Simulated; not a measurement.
# Equilibrium shape of a small fcc palladium crystal and the rise of its chemical potential

The faces shown by a small palladium crystal decide which surface sites a catalyst offers, and the excess chemical potential of its atoms drives small particles to dissolve in favour of large ones. Both follow from the energies of a few flat faces. The first pass through the numbers below contains an error, which a check exposes and which is corrected before the results are compared.

## From face energies to a shape

Let face $i$ have area $A_i$, surface energy $\gamma_i$ and distance $h_i$ from the centre. The crystal minimises $\sum_j\gamma_jA_j$ at fixed volume $V$, so with a Lagrange multiplier $\lambda$

$$\sum_j \gamma_j\frac{\partial A_j}{\partial h_i}=\lambda\frac{\partial V}{\partial h_i}=\lambda A_i .$$

The body consists of pyramids with their tips at the centre, $V=\tfrac13\sum_j h_jA_j$. Differentiating this and using $\partial V/\partial h_i=A_i$ gives $\sum_j h_j\,\partial A_j/\partial h_i=2A_i$. The condition is therefore met by $\gamma_i=\lambda h_i/2$, which is Wulff's rule: each distance is proportional to the energy of its face. The multiplier is the energy per added volume, so an atom of volume $\Omega$ has its chemical potential raised by

$$\Delta\mu=\frac{2\gamma_i\Omega}{h_i},$$

the same for every face. Edges and corners are given no energy of their own, and $\gamma_i$ and $\Omega$ are taken as independent of size.

| quantity | symbol | value | unit | origin |
| --- | --- | --- | --- | --- |
| surface energy of (100), intercept of E(N) over unrelaxed slabs | $\gamma_{100}$ | 1.50 | J/m² | computed [1] |
| surface energy of (110), intercept of E(N) over unrelaxed slabs | $\gamma_{110}$ | 1.62 | J/m² | computed [1] |
| surface energy of (111), intercept of E(N) over unrelaxed slabs | $\gamma_{111}$ | 1.31 | J/m² | computed [1] |
| volume an atom | $\Omega$ | 14.72 | Å³ | from the measured lattice constant |
| distance of the (111) faces from the centre | $h$ | 2 | nm | chosen condition |
| temperature | $T$ | 700 | K | chosen condition |

[1] Computed: unnamed code, plane-wave DFT, PBE, built-in PAW.

Constants: $e$ = 1.6022×10⁻¹⁹ C; $k_B$ = 8.6173×10⁻⁵ eV/K.

The surface energies are computed for clean, unrelaxed slabs. The energy of a slab of $N$ layers is fitted by a straight line through the four thickest slabs of each series; the intercept, shared between the two surfaces, gives $\gamma$. Thinner slabs are left out because their faces still interact.

## Which faces appear

Lengths are measured in units of $h=h_{111}$. The {111} planes alone bound an octahedron with corners at $\sqrt3$ along ⟨100⟩ and edges at $\sqrt{3/2}$ along ⟨110⟩. Another face appears only if its plane lies closer than these. The two ratios are

$$r=\frac{\gamma_{100}}{\gamma_{111}}=\frac{1.50}{1.31}=1.145,\qquad q=\frac{\gamma_{110}}{\gamma_{111}}=\frac{1.62}{1.31}=1.237 .$$

Since $r<\sqrt3$, the (100) planes cut off the corners. Since $q>\sqrt{3/2}$, the (110) planes miss the edges, but only by about one per cent.

## How the area is shared

Each corner is cut to a depth

$$t=\sqrt3-r=\sqrt3-1.145=0.587 .$$

The cut leaves a square of area $2t^2$ and takes a triangle of side $\sqrt2\,t$ from each of four octahedron faces, whose own side is $\sqrt6$. With six corners and eight faces, in units of $h^2$,

$$A_{100}=6\times2\times0.587^2=4.13,$$

$$A_{111}=8\times\frac{\sqrt3}{4}\left(6-3\times2\times0.587^2\right)=13.62 .$$

The share of (100) is

$$x_{100}=100\times\frac{4.13}{4.13+13.62}=23.3\ \% ,$$

and the area-weighted mean surface energy is

$$\bar\gamma=\frac{4.13\times1.50+13.62\times1.31}{4.13+13.62}=\frac{24.04}{17.75}=1.35\ \mathrm{J/m^2}.$$

The shape can also be built numerically. A plane is set at a distance proportional to its energy for each of the 26 faces of the three families, the region inside all the planes is kept, and the areas of the polygons left on them are added up.

Shares of area in the full construction (numerical Wulff construction):

| face | share (%) |
| --- | --- |
| (111) | 76.7 |
| (100) | 23.3 |
| (110) | 0 |

## The chemical potential, first attempt

The particle measures $2\times2$ nm between opposite (111) faces. With this size in the denominator,

$$\Delta\mu=\frac{2\times1.31\times14.72\times10^{-30}}{2\times2\times10^{-9}}\times\frac{1000}{1.6022\times10^{-19}}=60.2\ \mathrm{meV}.$$

A sphere of radius $R$ provides a check. Growth by $dR$ adds the volume $4\pi R^2dR$ and the surface energy $8\pi R\gamma\,dR$, so one atom costs $2\gamma\Omega/R$. The procedure just used would put the diameter in the denominator and give $\gamma\Omega/R$, half the correct value.

## The fault and the corrected value

The distance $h_i$ entered the derivation as the height of a pyramid with its tip at the centre. It plays the part of a radius, whereas the first attempt used the full thickness. With $h=2$ nm,

$$\Delta\mu=\frac{2\times1.31\times14.72\times10^{-30}}{2\times10^{-9}}\times\frac{1000}{1.6022\times10^{-19}}=120\ \mathrm{meV}.$$

At 700 K the vapour pressure, or the solubility in a dilute surrounding phase, is raised over that of bulk palladium by the factor

$$\frac{p}{p_\infty}=\exp\frac{\Delta\mu}{k_BT}=\exp\frac{120/1000}{8.6173\times10^{-5}\times700}=7.31 .$$

PBE usually gives surface energies of such metals too low, perhaps by some tens of per cent, and $\Delta\mu$ is proportional to $\gamma_{111}$. An energy higher by a quarter would raise the exponent from about 2 to about 2.5 and the factor from about 7 to about 12. Edge and corner atoms, which count in a particle of this size, also add to the energy. The computed shift is therefore more likely too small than too large for a clean, free particle.

## The ratio from broken bonds

Geometry alone gives an estimate of $r$. If the binding energy of an atom grows as the root of its number of neighbours $Z$, a surface atom costs an energy proportional to $1-\sqrt{Z/12}$. An atom has 8 neighbours in (100) and 9 in (111), and the surface cells have areas $a^2/2$ and $\sqrt3a^2/4$, with $a$ the cubic lattice constant. Hence

$$r_{bb}=\frac{1-\sqrt{8/12}}{1-\sqrt{9/12}}\times\frac{\sqrt3}{2}=1.19 .$$

| quantity | by hand | reference | unit | hand value less reference |
| --- | --- | --- | --- | --- |
| share of (100) | 23.3 | 23.3 (a) | % | 0 |
| mean surface energy | 1.35 | 1.35 (a) | J/m² | 0 (+0.0 %) |
| ratio of (100) to (111), broken bonds | 1.19 | 1.15 (b) | – | +0.040 (+3.5 %) |

(a) Numerical Wulff construction with all three families of faces and the same energies.

(b) Full calculation: the ratio of the slab values in the data.

## What the comparison shows

The agreement in share and mean energy confirms the geometry and the absence of (110) for these inputs. It does not test the surface energies, which are the same on both sides.

The broken-bond ratio is 3.5 % above the slab ratio. Relaxation cannot be the cause, since neither value includes it. The root law makes each further lost bond dearer than the one before, which weighs against (100), where four are lost instead of three. If every bond cost the same, the ratio would be $\tfrac43\times\tfrac{\sqrt3}{2}=2/\sqrt3$, within about one per cent of the slab value. This argues that the curvature of the root law accounts for most of the miss, though the closeness of so crude a count may be partly luck.

The same equal-cost count explains why (110) is so nearly present. Its cell has area $a^2/\sqrt2$ and loses six bonds, five from the top atom and one from the atom below, so its ratio to (111) is

$$\frac63\times\frac{\sqrt3/4}{1/\sqrt2}=\sqrt{\frac32},$$

exactly the threshold for appearing. Smaller effects must decide. Even the choice of slabs matters: a line through only the two thickest of each series puts the ratio slightly below the threshold, so the absence of (110) is not settled by these calculations. Relaxation, which favours the open faces by some per cent, could also outweigh the one per cent by which (110) is missing here. Narrow (110) strips or rounded edges of higher index are thus quite possible on a real crystal.

The share of (100) is sensitive too. The area formulas give $x_{100}=t^2/[t^2+\sqrt3(1-t^2)]$ as a fraction, which falls by about one percentage point for each per cent added to $r$. PBE gives ratios much better than the energies themselves, so a clean, free particle should be mostly (111) with roughly a quarter of (100). Adsorbates can reorder the faces, and a support truncates the body.

Wall times in the study that this comes from, which may hold more runs than are used here (SCF, PBE, Pd, 1 to 13 atoms, cutoff 420 eV), on shared hosts:

| k-mesh | hardware | runs | wall time |
| --- | --- | --- | --- |
| 11×15×1 to 17×17×1 | 2 threads of Arm Neoverse N1 | 18 | 8.2 s to 9.7 min each |
| 15×15×1 | 2 threads of Intel Xeon 6975P-C (Granite Rapids) | 9 | 5.5 s to 2.9 min each |
